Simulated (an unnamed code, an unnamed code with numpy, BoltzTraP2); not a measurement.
# LuInN2 (invented, alpha-NaFeO2 type): |S| of holes against n = N_ionised, fitted and tested on a withheld row

System: LuInN2 (invented, alpha-NaFeO2 type), 1 In, 1 Lu and 2 N in the cell, space group R-3m. Cell as run: a = 5.706, b = 5.706, c = 5.706 Å, angles 34.5, 34.5, 34.5°, 4 atoms. From the study “LuInN2 (invented, alpha-NaFeO2 type): polar coupling, polarons and model mobilities”.

Method: DFT PBE, scalar-relativistic, plane waves, PAW (unnamed code). Settings shared by all rows: cutoff 420 eV. The relaxation-time mobilities include in-scattering, computed again from the inputs after a first pass without it. The continuum model cannot tell whether a carrier traps itself on a few atoms, as holes do in many halides and oxides. Two models stand side by side: the polaron model dresses the carrier and counts polar modes alone, while the relaxation-time model keeps the bare mass and adds acoustic and impurity scattering, so their mobilities need not agree. Hellwarth's formula also reads low where kT is well under the phonon energy, by about 3kT/2ħω. These are closed-form models on parabolic, isotropic bands, good for trends.

Parabolic valleys; elastic rates added, polar scattering with in-scattering (Rode's ladder).

Results; the value marked ? is withheld:

| n = N_ionised (cm⁻³) | \|S\| of holes (μV/K) |
| --- | --- |
| 1.000e15 | 1168 |
| 1.000e16 | ? |
| 1.000e17 | 771 |
| 1.000e18 | 574 |
| 1.000e19 | 380 |
| 1.000e20 | 192 |

Q: What |S| of holes should the row at n = N_ionised = 1.000e16 cm⁻³ hold? Fit a suitable law to the other rows.

**Law.** For a non-degenerate semiconductor the Seebeck coefficient moves by (k/e) ln 10 = 198 μV/K for each decade of carriers, a straight line in log10 n. Only rows with |S| over 200 μV/K (a picked bound, near the onset of degeneracy) and past any maximum of |S| are used. In symbols, S = c0 + c1 log10 n, with |S| of holes in μV/K.

**Fit.** Least squares on 4 rows: the means are 17.25 for log10 n and 723.25 for the value; the sums about the means are Sxx = 8.75 and Sxy = -1725.25. So c1 = Sxy/Sxx = -197.17 and c0 = 723.25 − c1 × 17.25 = 4124.46.

| n = N_ionised (cm⁻³) | log10 n | computed | fit | computed − fit |
| --- | --- | --- | --- | --- |
| 1.000e15 | 15 | 1168 | 1166.9 | 1.1 |
| 1.000e17 | 17 | 771 | 772.6 | -1.6 |
| 1.000e18 | 18 | 574 | 575.4 | -1.4 |
| 1.000e19 | 19 | 380 | 378.2 | 1.8 |

The slope is -197 μV/K a decade, 99 % of the non-degenerate 198.

**Prediction.** At n = N_ionised = 1.000e16 cm⁻³, log10 n = 16, so the law predicts 969.7 μV/K. The computed value is 969 μV/K, within one unit of its last digit of the prediction. The row lies between fitted rows, so this is an interpolation. The miss is of the size of the rounding of the printed values.

Measured cost of this study's runs, whether or not they are used above (PBE, LuInN2, 4 atoms), all on 2 threads of Arm Neoverse V2, shared host:

| program | run | k-mesh | cutoff | dense mesh | runs | wall time |
| --- | --- | --- | --- | --- | --- | --- |
| unnamed code | SCF | 6×6×6 | 420 eV | – | 1 | 1.4 s |
| unnamed code | cell relaxation | 9×9×9 | 420 eV | – | 3 | 17 to 22 s each |
| unnamed code | SCF, dense-mesh levels and bands, from a saved state | 9×9×9 | 420 eV | 18×18×18 | 1 | 20 s |
| unnamed code | SCF and states at listed k-points, from a saved state | 9×9×9 | 420 eV | – | 3 | 4.5 to 8.1 s each |
| BoltzTraP2 | BoltzTraP2 interpolation and integration | – | – | 18×18×18 | 1 | 5.5 s |
| unnamed code | relaxation of atoms and states at listed k-points | 9×9×9 | 420 eV | – | 6 | 14 to 33 s each |
| unnamed code | SCF | 9×9×9 | 420 eV | – | 1 | 17 s |
| unnamed code | DFPT phonons | 9×9×9 | 420 eV | – | 1 | 5.7 min |

[Hosts, paths, dates, database ids (printed as entryN), source tags and the programs' standing remarks are cut or masked in the printed files.]
